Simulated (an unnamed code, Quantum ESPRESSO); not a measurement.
# Strain gauge factor of the direct gap in a hypothetical honeycomb CdS monolayer, with an extrapolation to 3 % compression

## What is wanted

A group that wants to read strain from an optical transition, or to tune the transition by strain, needs its shift per cent of strain and the range over which one number serves. The material here is a hypothetical honeycomb sheet of CdS, not known to exist free-standing. The strain is biaxial, equal along both in-plane directions, and positive in tension. Four computed gaps fix the laws, and a fifth run, at 3 % compression, is withheld to test them.

| quantity | symbol | value | unit | origin |
| --- | --- | --- | --- | --- |
| strain of the withheld run | $\epsilon^*$ | −3 | % | setting of the series |
| gap at −1.5 % (first fitted row) | $E_a$ | 1.701 | eV | computed [1] |
| gap at 3 % (last fitted row) | $E_b$ | 1.397 | eV | computed [1] |

[1] Computed: Quantum ESPRESSO 7.5, plane-wave DFT, PBE, GBRV ultrasoft pseudopotentials.

## Which gap to follow

Band edges from the vacuum level in the fitted rows, and both gaps (computed: Quantum ESPRESSO 7.5, plane-wave DFT, PBE, GBRV ultrasoft pseudopotentials):

| ε (%) | valence top (eV) | conduction bottom (eV) | fundamental gap (eV) | least direct gap (eV) |
| --- | --- | --- | --- | --- |
| −1.5 | −5.652 | −3.951 | 1.701 | 1.701 |
| 0 | −5.759 | −4.155 | 1.604 | 1.604 |
| 1.5 | −5.853 | −4.350 | 1.503 | 1.503 |
| 3 | −5.858 | −4.535 | 1.322 | 1.397 |

The fundamental gap equals the least direct gap up to 1.5 % and lies 0.075 eV below it at 3 %. Between these rows the valence top nearly stops moving, while the conduction bottom continues to fall: another valence valley has taken over, and the gap has become indirect. The fundamental gap therefore has a kink. The least direct gap stays between the same two states and can be described by one smooth law.

## The straight line

To first order in the strain $\epsilon$, each band edge moves in proportion to it, with a deformation potential $a_c$ or $a_v$. Any shift common to both edges cancels in the gap:

$$E_g(\epsilon)=E_0+D\epsilon,\qquad D=a_c-a_v .$$

Minimising the sum of squared residuals makes the line pass through the means and gives its slope as $S_{xy}/S_{xx}$, the sums being taken over the centred variables $u$ and $w$.

Fitted rows; u = ε less its mean, w = E_g less its mean; the sums of the last two columns are S_xx and S_xy (computed: Quantum ESPRESSO 7.5, plane-wave DFT, PBE, GBRV ultrasoft pseudopotentials):

| row | ε (%) | E_g (eV) | u | w | u² | u·w |
| --- | --- | --- | --- | --- | --- | --- |
| 1 | −1.5 | 1.701 | −2.25 | 0.1497 | 5.062 | −0.33683 |
| 2 | 0.0 | 1.604 | −0.75 | 0.0527 | 0.562 | −0.03953 |
| 3 | 1.5 | 1.503 | 0.75 | −0.0483 | 0.562 | −0.03623 |
| 4 | 3.0 | 1.397 | 2.25 | −0.1543 | 5.062 | −0.34717 |
| sum | 3.0 | 6.205 |  |  | 11.248 | −0.75976 |
| mean | 0.75 | 1.5513 |  |  |  |  |

$$D=\frac{S_{xy}}{S_{xx}}=\frac{-0.75976}{11.248}=-0.0675\ \text{eV per \%}$$

The gauge factor is $1000\times(-0.0675)=-67.5$ meV per cent. Per unit strain it is $D_1=100\times(-0.0675)=-6.75$ eV. The area changes by $2\epsilon$ to first order, so a deformation potential defined per relative change of area is half of this.

The gap at zero strain on the line is

$$E_0=1.5513-(-0.0675)\times0.75=1.6019\ \text{eV}.$$

Residuals of the line, E_g less (intercept + slope × ε) (arithmetic):

| ε | E_g | line | residual |
| --- | --- | --- | --- |
| −1.5 | 1.701 | 1.7032 | −0.0022 |
| 0.0 | 1.604 | 1.6019 | 0.0021 |
| 1.5 | 1.503 | 1.5007 | 0.0023 |
| 3.0 | 1.397 | 1.3994 | −0.0024 |

The end rows lie below the line and the middle rows above it, which is the pattern of a downward curvature. The scatter, found as the root of the sum of squared residuals divided by $n-2=2$, is $s=0.0032$ eV.

At the withheld strain $\epsilon^*=-3$ % the line gives

$$E^*_{\rm lin}=1.6019+(-0.0675)\times(-3.000)=1.804\ \text{eV}.$$

The standard error of a prediction combines the scatter of a new row with the uncertainties of the mean and the slope:

$$\sigma_{\rm pred}=0.0032\sqrt{1+\frac14+\frac{(-3.000-0.75)^2}{11.248}}=0.0051\ \text{eV}.$$

The runs are deterministic, so this is a yardstick for misfit and not a probability.

## Two rival curves

Hopping integrals and bonding–antibonding splittings fall roughly as powers of the bond length. If the whole gap behaved as one such splitting, and bond lengths scaled with the lattice constant, then

$$E_g=E_0(1+\epsilon)^{-p}\simeq E_0\left[1-p\epsilon+\tfrac12p(p+1)\epsilon^2\right],$$

with $\epsilon$ now a fraction. The first and last fitted rows fix the exponent:

$$p=-\frac{\ln(1.397/1.701)}{\ln[(1+0.03)/(1-0.015)]}=4.41,$$

$$E^*_{\rm pow}=1.701\left(\frac{1-0.03}{1-0.015}\right)^{-4.41}=1.820\ \text{eV}.$$

A gap that falls on stretching has $p>0$, so this law must curve upwards. The fitted rows already speak against it.

A parabola leaves the curvature free. For equal steps in strain its second differences are constant. Taken towards compression, their mean is

$$\bar\delta^2=\frac{(1.701-1.604)-(1.503-1.397)}{2}=-0.0045\ \text{eV}.$$

The withheld strain lies one step beyond the last row on that side, so

$$E^*_{\rm par}=1.701+(1.701-1.604)-0.0045=1.794\ \text{eV}.$$

## Test against the withheld run

| quantity | estimate | reference | unit | estimate less reference |
| --- | --- | --- | --- | --- |
| least direct gap on the mesh at −3 %, parabola | 1.794 | 1.791 (a) | eV | +0.0030 |
| least direct gap on the mesh at −3 %, straight line | 1.804 | 1.791 (a) | eV | +0.013 |
| least direct gap on the mesh there, power law | 1.820 | 1.791 (a) | eV | +0.029 |

(a) Full calculation of the withheld strain, by Quantum ESPRESSO 7.5, plane-wave DFT, PBE, GBRV ultrasoft pseudopotentials.

The parabola comes closest to the full calculation, high by 0.0030 eV. Rounding of the gaps is not the main cause: the full calculation shows that the downward curvature grows towards compression, whereas a parabola holds it constant. The line is high by 0.013 eV, more than twice its standard error. Its prediction exceeds the parabola's by 0.010 eV, so the omitted curvature accounts for most of the miss. The power law is high by 0.029 eV because its curvature has the wrong sign.

The band edges show why. Over the first three rows both edges fall, but the second step is smaller than the first, by about 9 meV for the conduction edge and about 13 meV for the valence edge. Both curves bend upwards, but the valence edge bends more, so their difference bends downwards. A single power law cannot represent this competition.

The reference uses the same density functional and the same clamped atomic heights as the fitted rows. It tests the form of the law, not the size of the gap in a real sheet.

## The answer and its doubt

The gauge factor is −67.5 meV per cent as an average over the fitted range. The local value is about −66 meV per cent at zero strain and grows in magnitude by roughly 2 meV per cent for each further per cent of tension. For 3 % compression the parabola's 1.794 eV is the best of the three predictions, against 1.791 eV from the full calculation at the same level of theory.

The semilocal functional (PBE) makes the gap itself too small. Shifts are usually more trustworthy; an error of 10 to 20 % in the gauge factor is a rough allowance, a judgement and not a computed bound. Holding the atomic heights also excludes any change of buckling, by which a free sheet would tend to escape compression.

A better number needs quasiparticle gaps and exciton energies at several strains, with the heights relaxed. Closer strains between 1.5 and 3 % would locate the change to an indirect gap. If a supported sheet can be made, absorption measured together with the lattice constant would test the gauge factor directly.

## Use in a strain measurement

The shift of the direct absorption edge from its unstrained position, divided by the gauge factor, gives the biaxial strain. Resolving 0.1 % requires the edge to be located to about 7 meV. Within 1 % of zero strain, curvature matters less than the doubt in the gauge factor; at 3 % compression, the straight line misreads the strain by about 0.2 %.

An allowance of 10 to 20 % is acceptable for mapping where a sheet is strained and telling 0.5 % from 1 %. Strain metrology would need a measured calibration, and the computed gap should not be used to choose an absolute operating wavelength. In tension, luminescence is a poor substitute for absorption once the gap is indirect, since emission from the direct transition should weaken.

Measured cost of this study's runs, whether or not they are used above (PBE, CdS), on shared hosts:

| program | run | atoms | k-mesh | cutoff | hardware | wall time |
| --- | --- | --- | --- | --- | --- | --- |
| unnamed code | cell relaxation | 2 | 6×6×1 | 420 eV | 2 threads of Intel Xeon Platinum 8488C (Sapphire Rapids) | 2.5 s |
